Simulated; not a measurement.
# The 1T-SnS2 bilayer (AA) under a gate, part 2 of 3

Wanted: Fermi level and gate voltage of the 1T-SnS2 bilayer (AA) as it is charged.

Plane-wave DFT, PBE-D3(BJ), built-in PAW (set soft_1); PAW set soft_1 (the session's first sound run).

So far. Step 2 (Relaxing the slab): The lattice constant a goes from 3.700 to 3.667 Å.

### 3. Gated layer, added electrons 0

The slab is cut off from its images along the normal. A charged sheet stands for each gate, the layer takes the opposite charge, and a barrier ahead of the sheet keeps electrons from leaking to it. The uncharged case sets the zero; a dense mesh is needed because few carriers fill a small part of the zone.

The cell differs from the one that the last finished run ended in (c 44.230 → 45.377 Å).

The input, input.yaml:

```yaml
crystal:
  lattice:
    - [3.6673459296, 0.0, 0.0]
    - [-1.8336729648, 3.1760147395, 0.0]
    - [0.0, 0.0, 45.3772751043]
  atoms:
    - { symbol: S, position: [0.6666666667, 0.3333333333, 0.4032855644] }
    - { symbol: Sn, position: [0.0, 0.0, 0.4359573573] }
    - { symbol: S, position: [0.3333333333, 0.6666666667, 0.4685757128] }
    - { symbol: S, position: [0.6666666667, 0.3333333333, 0.5314242872] }
    - { symbol: Sn, position: [0.0, 0.0, 0.5640426427] }
    - { symbol: S, position: [0.3333333333, 0.6666666667, 0.5967144356] }
  periodic: [true, true, false]
  symmetry: { detect: true }
kpoints:
  mp_grid: { grid: [48, 48, 1] }
  band_path:
    path: [[0, 0, 0], [0.5, 0, 0], [0.33333333, 0.33333333, 0], [0, 0, 0]]
    npoints: 16
hamiltonian:
  xc: pbe
  dispersion: d3bj
  pseudopotentials: { kind: paw, paw: { folder: soft_1 } }
scf:
  occupations: { method: fermi_dirac, width: 0.02585 }
  convergence: { dr2_threshold: 1.0e-10 }
output:
  forces: true
  eigenvalues: true
  dos: { projected: true, e_range: [-3, 3], de: 0.01 }
  write_potential: true
  write_density: true
  volumetric_format: npy
  elf: true
external_charges:
  - { charge: 0, barrier: 10, axis: 3, height: 30.577, sigma: 0.25 }
```

The run is started by

```bash
$ dft run input.yaml --threads 4 --pin off --max-ram 16384MiB --backend cpu --events-out ev --progress --plain --runs-dir out
```

Numbers of over 12 decimals in the logs are rounded to 6 here.

The program printed:

```text
[...]
Crystal: 6 atoms, lattice volume = 528.534 Å³
Basis set: ecut = 420 eV, 10279 PW (Γ), exchange–correlation on 50×50×640 points (8 copies of the dense FFT grid, shifted against one another)
Bands: 32, of which v1, the nominal top of the filled ones, is band 26 counted from 1 (25 counted from 0)
Symmetry: 6 space group operations
k-points: 217 of 2304 (time reversal used)
[...]
SCF iter   1: F=—  HF=-15661.731425 eV  |F-HF|=—  |Δ(HF+E_count)|=         —  Δρ=2.06e-2  dr2=3.55e0  ethr=3.10e-3  ⟨swp⟩=23.5  Hψ=69125  notcnv=0
[...]
SCF iter  14: F=-15660.710045 eV  HF=-15660.710045 eV  |F-HF|=1.87e-10  |Δ(HF+E_count)|=  1.20e-10  Δρ=9.47e-8  dr2=9.13e-11  ethr=1.00e-12  ⟨swp⟩=30.9  Hψ=81070  notcnv=0
SCF 1 converged in 14 iterations: F = -15660.710045 eV  dr2 = 9.13e-11
[...]
NSCF: frozen V_eff on 49 k-points
WARN: The output density's exchange-correlation potential varies sharply where the density is thin. Do not read a vacuum level from v_tot or v_xc, or from such a field of the output density. On a cell that repeats whose density bears no net charge and no dipole along the vacuum's axis use v_es (v_loc + v_h of the components); under efield.dipole_correction with no amplitude use v_es + v_field, which holds any externa [...]
SCF converged after 14 iterations
Free energy (F): -15660.710045 eV
[...]
Internal energy: -15660.710045 eV  (E = F + TS)
E sigma→0 (E₀):  -15660.710045 eV
Fermi energy:    -5.948891 eV
[...]
--- Forces (eV/Å), atoms and charges each counted from 1 ---
  atom   1  S      0.00000000    -0.00000000    -0.00048147
  atom   2  Sn     0.00000000     0.00000000    -0.00079649
  atom   3  S      0.00000000     0.00000000    -0.00010860
  atom   4  S      0.00000000    -0.00000000     0.00019316
  atom   5  Sn     0.00000000    -0.00000000    -0.00023801
  atom   6  S      0.00000000     0.00000000    -0.00300111
  external charge   1     0.00000000     0.00000000     0.00443227
  max |Σ_I F_I| component, the external charges' with the atoms': 2.49e-7 eV/Å
--- Band table (eV; the first three rows and the last of 217) ---
  k-point 0: bands = [... 22 lower, -6.9154, -6.9154, -6.8400, -6.8400, -4.5423, -3.8926, -2.9429, -2.9069, ... 2 higher]
  k-point 1: bands = [... 22 lower, -6.9336, -6.9081, -6.8571, -6.8320, -4.5123, -3.8810, -2.9138, -2.8768, ... 2 higher]
  k-point 2: bands = [... 22 lower, -6.9810, -6.9069, -6.8907, -6.8119, -4.4286, -3.8500, -2.8305, -2.7908, ... 2 higher]
  k-point 216: bands = [... 22 lower, -7.7261, -7.7261, -7.1403, -7.1402, -4.4090, -3.8508, -0.9759, -0.9758, ... 2 higher]
```

Wall time 2 min (4 threads of Intel Xeon Platinum 8375C at 2.90GHz (Ice Lake), shared host); peak memory 2.7 GiB.

Numbers from this step:

```yaml
gap_on_the_k_mesh: 1.516 eV
gap_along_the_path: 1.516 eV
smallest_direct_gap_along_the_path: 1.733 eV
gap_the_smaller_of_path_and_mesh: 1.516 eV
potential_beyond_the_upper_barrier_and_gate_less_the_barrier_from_the_fermi_level: 5.940 eV
```

Running mean over a fixed 2.7 Å (it still follows the layers) of the planar mean; beyond a gate it holds the 10 eV model barrier. Electron's electrostatic potential energy less the Fermi level against z:

z (Å), electron's electrostatic potential energy less the Fermi level (eV) and a bar from the least value:
```
        4        6.0 ################
        5        6.0 ################
        6        6.0 ################
        7        6.0 ################
        8        6.0 ################
        9        6.0 ################
       10        6.0 ################
       11        6.0 ################
       12        6.0 ################
       13        6.0 ################
       14        6.0 ################
       15        5.9 ################
       16        5.7 ################
       17        2.9 ############
       18       -1.5 ######
       19       -5.3 #
       20       -6.0 
       21       -3.9 ###
       22        0.0 ########
       23        0.8 #########
       24       -2.4 #####
       25       -5.7 
       26       -5.9 
       27       -3.1 ####
       28        1.3 ##########
       29        5.2 ###############
       30        8.8 ####################
       31       12.5 #########################
       32       15.7 ##############################
       33       15.9 ##############################
       34       15.9 ##############################
       35       15.9 ##############################
       36       15.9 ##############################
       37       15.9 ##############################
       38       15.9 ##############################
       39       15.9 ##############################
       40       15.9 ##############################
       41       15.9 ##############################
```

The density of states has structure finer than the step of the table below, so its rows give means over 0.1 eV, whole bins alone (the curve runs from -3 to 2.73 eV). Peaks (eV: height): -2.64: 12.8, -1.56: 14.9, -1.20: 12.2, -1.09: 18.3, -0.85: 11.1, 1.56: 6.37, 2.22: 11.0.

Density of states against energy, zero at the Fermi level of the run, which the smearing sets inside the gap; means over each step:

energy (eV), density of states (states/eV a cell) and a bar:
```
     -2.9        4.2 #########
     -2.8        3.9 ########
     -2.7        4.3 #########
     -2.6        5.4 ###########
     -2.5        3.1 ######
     -2.4        2.7 ######
     -2.3        2.5 #####
     -2.2        2.6 #####
     -2.1        3.7 ########
     -2.0        3.9 ########
     -1.9        4.5 #########
     -1.8        3.3 #######
     -1.7        6.0 ############
     -1.6        9.7 ####################
     -1.5        6.8 ##############
     -1.4        2.9 ######
     -1.3        8.1 #################
     -1.2       11.1 #######################
     -1.1       14.5 ##############################
     -1.0        8.3 #################
     -0.9        7.7 ################
     -0.8        4.5 #########
     -0.7        0.0 
     -0.6        0.0 
     -0.5        0.0 
     -0.4        0.0 
     -0.3        0.0 
     -0.2        0.0 
     -0.1        0.0 
      0.0        0.0 
      0.1        0.0 
      0.2        0.0 
      0.3        0.0 
      0.4        0.0 
      0.5        0.0 
      0.6        0.0 
      0.7        0.1 
      0.8        0.7 #
      0.9        1.2 ##
      1.0        1.5 ###
      1.1        1.6 ###
      1.2        1.8 ####
      1.3        1.9 ####
      1.4        2.2 #####
      1.5        3.1 ######
      1.6        4.1 #########
      1.7        3.1 ######
      1.8        3.0 ######
      1.9        3.4 #######
      2.0        4.9 ##########
      2.1        3.4 #######
      2.2        3.7 ########
      2.3        0.0
```

Projected DOS per atom over height of the atomic layer and energy from the Fermi level. Layers: S Sn S S Sn S from below.

Values in states/eV, 22 rows by 6 columns, each cell a mean:
```
0.00 0.00 0.00 0.00 0.00 0.00
0.06 0.09 0.06 0.06 0.09 0.06
0.56 0.79 0.58 0.57 0.79 0.56
0.46 0.64 0.45 0.45 0.64 0.46
0.52 0.68 0.50 0.50 0.68 0.52
0.28 0.38 0.27 0.27 0.38 0.28
0.22 0.30 0.22 0.22 0.30 0.22
0.08 0.11 0.08 0.08 0.11 0.08
0.00 0.00 0.00 0.00 0.00 0.00
0.00 0.00 0.00 0.00 0.00 0.00
0.00 0.00 0.00 0.00 0.00 0.00
0.00 0.00 0.00 0.00 0.00 0.00
0.00 0.00 0.00 0.00 0.00 0.00
0.84 0.01 0.91 0.91 0.01 0.83
2.43 0.07 2.61 2.61 0.07 2.43
1.68 0.11 1.86 1.86 0.11 1.68
2.10 0.18 1.59 1.59 0.18 2.10
1.06 0.15 0.80 0.80 0.15 1.06
0.82 0.16 0.71 0.71 0.16 0.82
0.56 0.21 0.54 0.54 0.21 0.56
0.97 0.39 0.84 0.84 0.39 0.97
0.83 0.45 0.82 0.82 0.45 0.82
```
Columns: height of the atomic layer (Å) from 18.3 to 27.1 (not evenly spaced); rows upwards: energy from the Fermi level (eV) from -2.98 to 2.72.

Electronic bands along the path, in eV, zero at the Fermi level of the run, which the smearing sets inside the gap:

```tsv
point	band 23	band 24	band 25	band 26	band 27	band 28	band 29	band 30
Γ	-0.97	-0.97	-0.89	-0.89	1.41	2.06	3.01	3.04
halfway	-1.68	-0.99	-0.99	-0.83	1.60	1.92	4.04	4.28
M	-1.49	-1.29	-1.20	-1.00	0.74	0.89	3.87	3.99
halfway	-1.74	-1.58	-1.32	-1.09	1.45	1.58	4.75	4.97
K	-1.78	-1.78	-1.19	-1.19	1.54	2.10	4.97	4.97
halfway	-1.75	-1.60	-1.25	-0.83	2.04	2.05	4.70	4.82
Γ	-0.97	-0.97	-0.89	-0.89	1.41	2.06	3.01	3.04
```

Valence density in the ca plane at fractional y = 0.000, with atoms of Sn within 0.2 Å of it. It is the smooth field of the valence electrons, not physical close to the nuclei.

Values in units of 1e0 e/Å³, 6 rows by 16 columns, each cell a mean:
```
0.0 0.0 0.0 0.0 0.0 0.0 0.0 0.2 4.2 2.7 0.1 0.0 0.0 0.3 5.3 1.6
0.0 0.0 0.0 0.0 0.0 0.0 0.1 0.2 0.5 0.4 0.2 0.0 0.1 0.2 0.5 0.3
0.0 0.0 0.0 0.0 0.0 0.0 0.1 0.3 0.2 0.2 0.3 0.1 0.2 0.3 0.2 0.3
0.0 0.0 0.0 0.0 0.0 0.0 0.1 0.3 0.2 0.2 0.3 0.1 0.1 0.3 0.2 0.3
0.0 0.0 0.0 0.0 0.0 0.0 0.0 0.2 1.0 0.7 0.1 0.0 0.1 0.2 1.3 0.5
0.0 0.0 0.0 0.0 0.0 0.0 0.0 0.2 5.9 3.8 0.1 0.0 0.0 0.3 7.4 2.2
```
Columns run along c (16.0 Å, from fractional 0.24 to 0.60 of the cell), rows up along a (3.7 Å). Atoms in or near the plane, at fractional coordinates: Sn at (0.44, 0.00), Sn at (0.56, 0.00).

ELF in the ca plane at fractional y = 0.000, with atoms of Sn within 0.2 Å of it. It is the smooth field of the valence electrons, not physical close to the nuclei.

Ten even steps from '0' (0.00) to '9' (0.76), each cell a mean:
```
00000000000000000000222000222000000022200022
00000000000000000012333212333210001233321233
00000000000000001356664333466641014666433346
00000000000000014689985323689862027998632368
00000000000000125899986313699983038998621369
00000000000000025799986323689972038998632368
00000000000000012577875323578751025787532357
00000000000000000134443323344320002444332334
00000000000000000001232101232100000123210123
00000000000000000000122000221000000012200022
```
Columns run along c (16.0 Å, from fractional 0.24 to 0.60 of the cell), rows up along a (3.7 Å). Atoms in or near the plane, at fractional coordinates: Sn at (0.44, 0.00), Sn at (0.56, 0.00).

Electrostatic potential energy in the ca plane at fractional y = 0.000, with atoms of Sn within 0.2 Å of it. With pseudopotentials it is smooth inside the atoms' cores, unlike the true potential.

Values in eV, 6 rows by 16 columns, each cell a mean:
```
  0   0   0   0   0   0  -1  -8 -23 -24  -4  -1  -1 -13 -20 -23
  0   0   0   0   0   0  -1  -5 -17 -14  -4  -1  -2  -6 -19 -11
  0   0   0   0   0   0  -2  -7  -5  -5  -6  -2  -3  -6  -5  -5
  0   0   0   0   0   0  -2  -6  -6  -6  -6  -1  -3  -6  -7  -6
  0   0   0   0   0   0  -1  -5 -24 -20  -4  -1  -2  -7 -27 -16
  0   0   0   0   0   0  -1  -9 -18 -22  -5  -1  -1 -14 -13 -22
```
Columns run along c (16.0 Å, from fractional 0.24 to 0.60 of the cell; values clipped at the 3rd and 97th percentile), rows up along a (3.7 Å). Atoms in or near the plane, at fractional coordinates: Sn at (0.44, 0.00), Sn at (0.56, 0.00).

The gap, the smaller of path and mesh, is 1.516 eV.

### 4. Gated layer, added electrons 1×10¹³ per cm²

input.yaml, as its differences from that of step 3:

```diff
@@ -14,2 +14,3 @@
   symmetry: { detect: true }
+total_charge: -0.011648
 kpoints:
@@ -29,3 +30,2 @@
   eigenvalues: true
-  dos: { projected: true, e_range: [-3, 3], de: 0.01 }
   write_potential: true
@@ -33,4 +33,4 @@
   volumetric_format: npy
-  elf: true
 external_charges:
   - { charge: 0, barrier: 10, axis: 3, height: 30.577, sigma: 0.25 }
+  - { charge: 0.011648, axis: 3, height: 32.077, sigma: 0.5 }
```

The program printed:

```text
[...]
Crystal: 6 atoms, lattice volume = 528.534 Å³
Basis set: ecut = 420 eV, 10279 PW (Γ), exchange–correlation on 50×50×640 points (8 copies of the dense FFT grid, shifted against one another)
Bands: 33, of which v1, the nominal top of the filled ones, is band 26 counted from 1 (25 counted from 0)
Symmetry: 6 space group operations
k-points: 217 of 2304 (time reversal used)
[...]
SCF iter   1: F=—  HF=-15661.786964 eV  |F-HF|=—  |Δ(HF+E_count)|=         —  Δρ=2.05e-2  dr2=3.54e0  ethr=3.10e-3  ⟨swp⟩=22.4  Hψ=71526  notcnv=0
[...]
SCF iter  13: F=-15660.766925 eV  HF=-15660.766925 eV  |F-HF|=7.28e-11  |Δ(HF+E_count)|=  5.77e-10  Δρ=6.18e-8  dr2=2.54e-11  ethr=1.00e-12  ⟨swp⟩=28.7  Hψ=72348  notcnv=0
SCF 1 converged in 13 iterations: F = -15660.766925 eV  dr2 = 2.54e-11
[...]
SCF converged after 13 iterations
Free energy (F): -15660.766925 eV
[...]
Internal energy: -15660.766169 eV  (E = F + TS)
E sigma→0 (E₀):  -15660.766547 eV
Entropy (-TS):   -0.000756 eV (-0.126 meV/atom)
Fermi energy:    -4.857797 eV
[...]
--- Forces (eV/Å), atoms and charges each counted from 1 ---
  atom   1  S      0.00000000    -0.00000000    -0.00047824
  atom   2  Sn    -0.00000000     0.00000000    -0.00900168
  atom   3  S      0.00000000     0.00000000     0.00749325
  atom   4  S      0.00000000    -0.00000000     0.01299273
  atom   5  Sn    -0.00000000    -0.00000000    -0.04150777
  atom   6  S      0.00000000     0.00000000     0.02658998
  external charge   1     0.00000000     0.00000000     0.00496559
  external charge   2     0.00000000     0.00000000    -0.00105368
  max |Σ_I F_I| component, the external charges' with the atoms': 1.75e-7 eV/Å
--- Band table (eV; the first three rows and the last of 217) ---
  k-point 0: bands = [... 22 lower, -6.5590, -6.5590, -6.4639, -6.4639, -4.1821, -3.5283, -2.5910, -2.5255, ... 3 higher]
  k-point 1: bands = [... 22 lower, -6.5770, -6.5517, -6.4811, -6.4559, -4.1520, -3.5167, -2.5617, -2.4956, ... 3 higher]
  k-point 2: bands = [... 22 lower, -6.6227, -6.5339, -6.5318, -6.4361, -4.0681, -3.4853, -2.4779, -2.4101, ... 3 higher]
  k-point 216: bands = [... 22 lower, -7.3673, -7.3624, -6.7819, -6.7694, -4.0458, -3.4853, -0.6227, -0.6084, ... 3 higher]
```

Run time: 2.1 min. Hardware: 4 threads; peak memory 2.7 GiB; 8.3 min of CPU time.

This step gave:

```
energy at zero smearing                                                             : -15660.7665 eV
potential beyond the upper barrier and gate, less the barrier, from the Fermi level : 4.452 eV
```

Electronic bands along the path, in eV, zero at the Fermi level:

```tsv
point	band 23	band 24	band 25	band 26	band 27	band 28	band 29	band 30
Γ	-1.70	-1.70	-1.61	-1.61	0.68	1.33	2.27	2.33
halfway	-2.41	-1.72	-1.72	-1.55	0.87	1.20	3.30	3.55
M	-2.22	-2.01	-1.93	-1.72	0.00	0.17	3.14	3.27
halfway	-2.47	-2.31	-2.04	-1.82	0.72	0.86	4.02	4.24
K	-2.51	-2.50	-1.92	-1.91	0.81	1.37	4.24	4.25
halfway	-2.47	-2.32	-1.98	-1.56	1.29	1.35	3.97	4.09
Γ	-1.70	-1.70	-1.61	-1.61	0.68	1.33	2.27	2.33
```

Against the uncharged case this takes +1.49 V.

### 5. Gated layer, added electrons 3×10¹³ per cm²

input.yaml, as its differences from that of step 4:

```diff
@@ -14,3 +14,3 @@
   symmetry: { detect: true }
-total_charge: -0.011648
+total_charge: -0.034943
 kpoints:
@@ -35,2 +35,2 @@
   - { charge: 0, barrier: 10, axis: 3, height: 30.577, sigma: 0.25 }
-  - { charge: 0.011648, axis: 3, height: 32.077, sigma: 0.5 }
+  - { charge: 0.034943, axis: 3, height: 32.077, sigma: 0.5 }
```

The program printed:

```text
[...]
Crystal: 6 atoms, lattice volume = 528.534 Å³
Basis set: ecut = 420 eV, 10279 PW (Γ), exchange–correlation on 50×50×640 points (8 copies of the dense FFT grid, shifted against one another)
Bands: 33, of which v1, the nominal top of the filled ones, is band 26 counted from 1 (25 counted from 0)
Symmetry: 6 space group operations
k-points: 217 of 2304 (time reversal used)
[...]
--- Band table (eV; the first three rows and the last of 217) ---
  k-point 0: bands = [... 22 lower, -5.8518, -5.8518, -5.7142, -5.7142, -3.4697, -2.8032, -1.8877, -1.7717, ... 3 higher]
  k-point 1: bands = [... 22 lower, -5.8697, -5.8445, -5.7316, -5.7063, -3.4395, -2.7912, -1.8584, -1.7419, ... 3 higher]
  k-point 2: bands = [... 22 lower, -5.9110, -5.8267, -5.7837, -5.6868, -3.3554, -2.7589, -1.7744, -1.6567, ... 3 higher]
  k-point 216: bands = [... 22 lower, -6.6580, -6.6410, -6.0629, -6.0350, -3.3266, -2.7572, 0.0796, 0.1144, ... 3 higher]
[key lines of the parts left out:]
SCF converged after 14 iterations
Free energy (F): -15660.855232 eV
Fermi energy:    -4.100623 eV
```

Run time: 2.1 min. Hardware: 4 threads; peak memory 2.7 GiB; 8.3 min of CPU time.

Against the uncharged case this takes +3.00 V.

### 6. Gated layer, added electrons 6×10¹³ per cm²

input.yaml, as its differences from that of step 5:

```diff
@@ -14,3 +14,3 @@
   symmetry: { detect: true }
-total_charge: -0.034943
+total_charge: -0.069885
 kpoints:
@@ -35,2 +35,2 @@
   - { charge: 0, barrier: 10, axis: 3, height: 30.577, sigma: 0.25 }
-  - { charge: 0.034943, axis: 3, height: 32.077, sigma: 0.5 }
+  - { charge: 0.069885, axis: 3, height: 32.077, sigma: 0.5 }
```

The program printed:

```text
[...]
Crystal: 6 atoms, lattice volume = 528.534 Å³
Basis set: ecut = 420 eV, 10279 PW (Γ), exchange–correlation on 50×50×640 points (8 copies of the dense FFT grid, shifted against one another)
Bands: 33, of which v1, the nominal top of the filled ones, is band 26 counted from 1 (25 counted from 0)
Symmetry: 6 space group operations
k-points: 217 of 2304 (time reversal used)
[...]
--- Band table (eV; the first three rows and the last of 217) ---
  k-point 0: bands = [... 22 lower, -4.7927, -4.7927, -4.6131, -4.6131, -2.4193, -1.7298, -0.8320, -0.6693, ... 3 higher]
  k-point 1: bands = [... 22 lower, -4.8106, -4.7857, -4.6307, -4.6053, -2.3890, -1.7173, -0.8028, -0.6395, ... 3 higher]
  k-point 2: bands = [... 22 lower, -4.8473, -4.7686, -4.6839, -4.5860, -2.3048, -1.6836, -0.7190, -0.5543, ... 3 higher]
  k-point 216: bands = [... 22 lower, -5.6106, -5.5723, -4.9929, -4.9496, -2.2630, -1.6787, 1.1159, 1.1784, ... 3 higher]
[key lines of the parts left out:]
SCF converged after 13 iterations
Free energy (F): -15660.927097 eV
Fermi energy:    -2.997508 eV
```

Run time: 2 min. Hardware: 4 threads; peak memory 2.7 GiB; 8 min of CPU time.

The electronic bands at the labelled points (eV, zero at the Fermi level):

```tsv
point	band 23	band 24	band 25	band 26	band 27	band 28	band 29	band 30
Γ	-1.80	-1.80	-1.62	-1.62	0.58	1.27	2.17	2.33
halfway	-2.50	-1.81	-1.78	-1.57	0.79	1.16	3.17	3.50
M	-2.33	-2.06	-2.01	-1.75	-0.10	0.14	3.03	3.25
halfway	-2.55	-2.41	-2.09	-1.88	0.61	0.83	3.91	4.18
K	-2.61	-2.57	-2.00	-1.95	0.73	1.32	4.11	4.18
halfway	-2.54	-2.38	-2.05	-1.61	1.18	1.35	3.81	4.00
Γ	-1.80	-1.80	-1.62	-1.62	0.58	1.27	2.17	2.33
```

Against the uncharged case this takes +5.21 V.

(Part 2 of 3 ends here.)

[Logs are printed without paths, hosts, clocks, repeated set-up lines and the standing remarks that a program may print on its own settings, such as how far it seeks lower states.]

[Hosts, paths, dates, database ids (printed as entryN), source tags and the programs' standing remarks are cut or masked in the printed files.]

[Maps of the electrostatic potential energy from the program leave out the sawtooth potential of an applied field or a dipole correction, so their vacuum need not be flat; planar profiles and work functions include it.]

[The density of states shown here was stored with 400 of the rows of the run's finer table, so its peaks can read low, often by over a quarter, or be missed, and its means over a window can be off by a tenth or more.]
